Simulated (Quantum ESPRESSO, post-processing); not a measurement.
# NaCl, rock salt type, strained in the (001) plane, stepped through biaxial strain in the plane, part 6 of 6

Wanted: a table for NaCl, rock salt type, strained in the (001) plane against biaxial strain in the plane, and what can be fitted to it.

Quantum ESPRESSO 7.5; plane-wave DFT, PBE, GBRV ultrasoft pseudopotentials.

So far. Step 6 (Relaxing cell and ions, -3 %):  The last row is no step: it is a fresh SCF in the final cell with a new plane-wave basis, -0 meV from the row before. Step 9 (Variable-cell relaxation, 3 %):  The last row is no step: it is a fresh SCF in the final cell with a new plane-wave basis, +0 meV from the row before.

## Step 12: Variable-cell relaxation, 4 % (continued)

The steps of the relaxation:

```
step  energy less that of the first step (eV)  largest force (eV/Å)  volume (Å³)
   1                                   0.0000                0.0000       100.16
   2                                  -0.0007                0.0000       100.02
   3                                  -0.0015                0.0000        99.86
   4                                  -0.0025                0.0000        99.62
   5                                  -0.0037                0.0000        99.26
   6                                  -0.0047                0.0000        98.72
   7                                  -0.0049                0.0000        98.37
   8                                  -0.0046                0.0000        98.37
```

```
conventional cell, symmetrised  before  after  change
                         a (Å)   4.192  4.192  -0.0 %
                         b (Å)   4.192  4.192  -0.0 %
                         c (Å)   5.700  5.598  -1.8 %
              volume (Å³/atom)   25.04  24.59  -1.8 %
```

The relaxed structure:

```xyz
4
Lattice="4.1919 0.0000 0.0000 0.0000 4.1919 0.0000 0.0000 0.0000 5.5983" Properties=species:S:1:pos:R:3 pbc="T T T"
Na    0.0000    0.0000    0.0000
Cl    2.0959    2.0959    0.0000
Na    2.0959    2.0959    2.7992
Cl    0.0000    0.0000    2.7992
```

 The last row is no step: it is a fresh SCF in the final cell with a new plane-wave basis, +0 meV from the row before.

Numbers from this step:

- free energy: -3507.6163 eV
- valence top, on the run's zero: 0.363 eV

## Step 13: Self-consistent run, 4 %

m8.scf.in

```
&control
  prefix = 'm8.scf'
  outdir = './out'
  pseudo_dir = './pseudo'
  calculation = 'scf'
  tprnfor = .true.
/
&system
  ibrav = 0
  nat = 4
  ntyp = 2
  ecutwfc = 40
  ecutrho = 200
  occupations = 'fixed'
  nbnd = 20
/
&electrons
  conv_thr = 1e-09
  mixing_beta = 0.6
  electron_maxstep = 120
/
ATOMIC_SPECIES
  Na  22.9898  na_pbe_v1.5.uspp.F.UPF
  Cl  35.4500  cl_pbe_v1.4.uspp.F.UPF
CELL_PARAMETERS angstrom
  4.19188575900000 0.00000000000000 0.00000000000000
  0.00000000000000 4.19188575900000 0.00000000000000
  0.00000000000000 0.00000000000000 5.59834984000000
ATOMIC_POSITIONS crystal
  Na  0.000000000000 0.000000000000 0.000000000000
  Cl  0.500000000000 0.500000000000 0.000000000000
  Na  0.500000000000 0.500000000000 0.500000000000
  Cl  0.000000000000 0.000000000000 0.500000000000
K_POINTS automatic
  6 6 6 0 0 0
```

The run is started by

```sh
$ OMP_NUM_THREADS=1 mpirun -n 4 pw.x -nk 4 -in m8.scf.in > m8.scf.out
```

What it wrote:

```text
[banner, memory and clock lines left out]
Program PWSCF v.7.5 starts
[...]
Message from routine setup:
[...]
number of electrons       =        32.00
     number of Kohn-Sham states=           20
     kinetic-energy cutoff     =      40.0000  Ry
     charge density cutoff     =     200.0000  Ry
[...]
number of k points=    40
[...]
Dense  grid:    31731 G-vectors     FFT dimensions: (  36,  36,  48)
[...]
negative rho (up, down):  3.083E-02 0.000E+00
     Starting wfcs are   18 randomized atomic wfcs +    2 random wfcs
[...]
negative rho (up, down):  3.166E-02 0.000E+00
[...]
estimated scf accuracy    <       0.11324137 Ry
[...]
negative rho (up, down):  3.065E-02 0.000E+00
[...]
estimated scf accuracy    <       0.01121220 Ry
[...]
negative rho (up, down):  2.992E-02 0.000E+00
[...]
estimated scf accuracy    <       0.00090700 Ry
[...]
negative rho (up, down):  3.000E-02 0.000E+00
[...]
estimated scf accuracy    <       0.00004124 Ry
[...]
negative rho (up, down):  3.003E-02 0.000E+00
[...]
estimated scf accuracy    <       0.00000186 Ry
[...]
negative rho (up, down):  3.000E-02 0.000E+00
[...]
estimated scf accuracy    <       0.00000119 Ry
[...]
negative rho (up, down):  3.000E-02 0.000E+00
[...]
estimated scf accuracy    <       0.00000002 Ry
[...]
negative rho (up, down):  2.999E-02 0.000E+00
[...]
highest occupied, lowest unoccupied level (ev):     0.3631    5.1216
!    total energy              =    -257.80457853 Ry
     estimated scf accuracy    <          5.5E-10 Ry
[...]
one-electron contribution =    -170.31927307 Ry
     hartree contribution      =      93.56276447 Ry
     xc contribution           =     -47.74806195 Ry
     ewald contribution        =    -133.30000799 Ry
     convergence has been achieved in   8 iterations
     negative rho (up, down):  2.999E-02 0.000E+00
[...]
Total force =     0.000000     Total SCF correction =     0.000000
[...]
```

Run time: 7.4 s. Hardware: 4 MPI ranks of Intel Xeon Platinum 8375C at 2.90GHz (Ice Lake), shared host; peak memory 0.39 GiB.

This step gave:

```
free energy                          : -3507.6100 eV
valence top, on the run's zero       : 0.3631 eV
conduction bottom, on the run's zero : 5.122 eV
gap by band count                    : 4.758 eV
```

## Step 14: Complex band structure, 4 %

m8.cbs.in

```
&inputcond
  outdir = './out'
  prefixl = 'm8.scf'
  band_file = 'm8.cbs'
  ikind = 0
  ewind = 4.0
  epsproj = 1e-05
  nz1 = 7
  energy0 = 7.5
  denergy = -0.15
/
3
  0.00000000 0.00000000 1.00000000
  0.50000000 0.00000000 1.00000000
  0.50000000 0.50000000 1.00000000
58
```

The run is started by

```sh
$ OMP_NUM_THREADS=1 mpirun -n 4 pwcond.x -in m8.cbs.in > m8.cbs.out
```

What it wrote:

```text
[banner, memory and clock lines left out]
Program PWCOND v.7.5 starts
[citation notice left out]

[...]
./out/m8.scf.save/

[...]
negative rho (up, down):  2.999E-02 0.000E+00
     Reading collected, re-writing distributed wavefunctions

===== INPUT FILE containing the left lead =====

     GEOMETRY:

     lattice parameter (alat)  =       7.9215  a.u.
     the volume                =     663.8585 (a.u.)^3
     the cross section         =      62.7504 (a.u.)^2
     l of the unit cell        =       1.3355 (alat)
[...]
Right moving states:
   k1(2pi/a)   k2(2pi/a)   E-Ef (eV)
  -0.4448823   0.0000000  -0.9000000
  -0.4448823   0.0000000  -0.9000000
 Left moving states:
   k1(2pi/a)   k2(2pi/a)   E-Ef (eV)
   0.4448823  -0.0000000  -0.9000000
   0.4448823  -0.0000000  -0.9000000

---  E-Ef =   -1.0500000  k =    0.5000000   0.5000000
---  ie =         58  ik =          3
 Nchannels of the left tip =            2
 Right moving states:
   k1(2pi/a)   k2(2pi/a)   E-Ef (eV)
   0.4618141  -0.0000000  -1.0500000
   0.4618141  -0.0000000  -1.0500000
 Left moving states:
   k1(2pi/a)   k2(2pi/a)   E-Ef (eV)
  -0.4618141   0.0000000  -1.0500000
  -0.4618141   0.0000000  -1.0500000

[...]
```

It took 2.1 min on 4 MPI ranks; peak memory 0.29 GiB; 8.3 min of CPU time.

K across = (0, 0) in the cell's reciprocal vectors; values within 0.0025 1/Å of each other count once, columns are sorted by size at each energy, a dash where no further value was kept. Table of Im kz of the slowest decaying states by energy, zero at the highest filled level of the SCF mesh:

```
energy (eV)  decay 1 (Å⁻¹)  decay 2 (Å⁻¹)  decay 3 (Å⁻¹)
      -1.05          0.616          0.686           1.56
      -0.75          0.376          0.715           1.54
      -0.60          0.073          0.726           1.52
      -0.30           0.74           1.50           1.63
      -0.15          0.745           1.48           1.62
       0.00          0.025          0.108          0.749
       0.15           0.19          0.322          0.752
       0.30           0.24          0.435          0.754
       0.60          0.303          0.571          0.756
       0.75          0.324          0.618          0.756
       1.05          0.356          0.688          0.754
       1.20          0.367          0.715          0.753
       1.50          0.383          0.748          0.759
       1.65          0.388          0.745          0.777
       1.95          0.393          0.738          0.807
       2.25          0.392          0.729          0.829
       2.40          0.389          0.724          0.839
       2.70           0.38          0.714          0.854
       2.85          0.374          0.708           0.86
       3.15          0.357          0.694           0.87
       3.30          0.346          0.687          0.874
       3.60          0.319          0.672          0.879
       3.75          0.302          0.663          0.881
       4.05          0.262          0.645          0.883
       4.20          0.236          0.636          0.883
       4.50          0.165          0.615          0.882
       4.80          0.592          0.879          0.934
       4.95          0.579          0.876          0.912
       5.25          0.552          0.866          0.871
       5.40          0.538          0.842          0.867
       5.70          0.505          0.792          0.859
       5.85          0.488          0.765          0.854
       6.15          0.448           0.71          0.844
       6.30          0.425           0.68          0.838
       6.60           0.37          0.616          0.824
       6.75          0.336          0.582          0.817
       7.05          0.238          0.505          0.801
       7.20          0.141          0.462          0.792
       7.50          0.137           0.36          0.773
```

## Step 15: The series side by side

The series in one table, energies over the lowest:

```
biaxial strain in the plane  energy (eV)  gap on the mesh (eV)  peak of the slowest decay at Γ (1/Å)  energy of that peak over the valence top (eV)  peak of the slowest decay at (1/2, 0) (1/Å)  peak of the slowest decay at (1/2, 1/2) (1/Å)
                       -4 %       0.0613                 5.198                                     -                                              -                                            -                                              -
                       -3 %       0.0333                 5.139                                 0.386                                           2.25                                        0.628                                              -
                       -2 %       0.0145                 5.084                                 0.387                                           2.25                                        0.637                                          0.627
                       -1 %       0.0037                 5.032                                 0.388                                           2.25                                        0.646                                          0.622
                        0 %       0.0000                 4.985                                 0.389                                           2.25                                        0.656                                          0.617
                        1 %       0.0025                 4.925                                  0.39                                            2.1                                        0.666                                          0.613
                        2 %       0.0104                 4.868                                 0.391                                            2.1                                        0.676                                          0.609
                        3 %       0.0231                 4.812                                 0.392                                            2.1                                        0.686                                          0.605
                        4 %       0.0397                 4.758                                 0.393                                           1.95                                        0.697                                          0.601
```

## Step 16: The arithmetic

Within ±2 % E = 31.1 eV × ε². With E = V M ε² for equal strain along both axes, M = 31.1/92.61 Å³ × 160.2 = 54 GPa.

## Step 17: Summary of results

```
gap on the mesh, at -4 % and at 4 %                          : 5.20, 4.76 eV
peak of the slowest decay at Γ, at -3 % and at 4 %           : 0.39, 0.39 1/Å
energy of that peak over the valence top, at -3 % and at 4 % : 2.25, 1.95 eV
peak of the slowest decay at (1/2, 0), at -3 % and at 4 %    : 0.63, 0.70 1/Å
biaxial modulus, with c free                                 : 54 GPa
```

What this shows: The series holds 9 members (PBE, GBRV ultrasoft). From -4 % to 4 % the gap on the mesh falls from 5.20 to 4.76 eV. From -3 % to 4 % the peak of the slowest decay at Γ rises from 0.39 to 0.39 1/Å. From -3 % to 4 % the energy of that peak over the valence top falls from 2.25 to 1.95 eV. From -3 % to 4 % the peak of the slowest decay at (1/2, 0) rises from 0.63 to 0.70 1/Å. Atoms keep their symmetric sites, so polar or tilted distortions are left out; semilocal gaps and decay constants are too small; no spin-orbit coupling; three points across.

[Logs are printed without paths, hosts, clocks, repeated set-up lines and the standing remarks that a program may print on its own settings, such as how far it seeks lower states.]

[Hosts, paths, dates, database ids (printed as entryN), source tags and the programs' standing remarks are cut or masked in the printed files.]

[Maps of the electrostatic potential energy from the unnamed code leave out the sawtooth potential of an applied field or a dipole correction, so their vacuum need not be flat; planar profiles and work functions include it.]
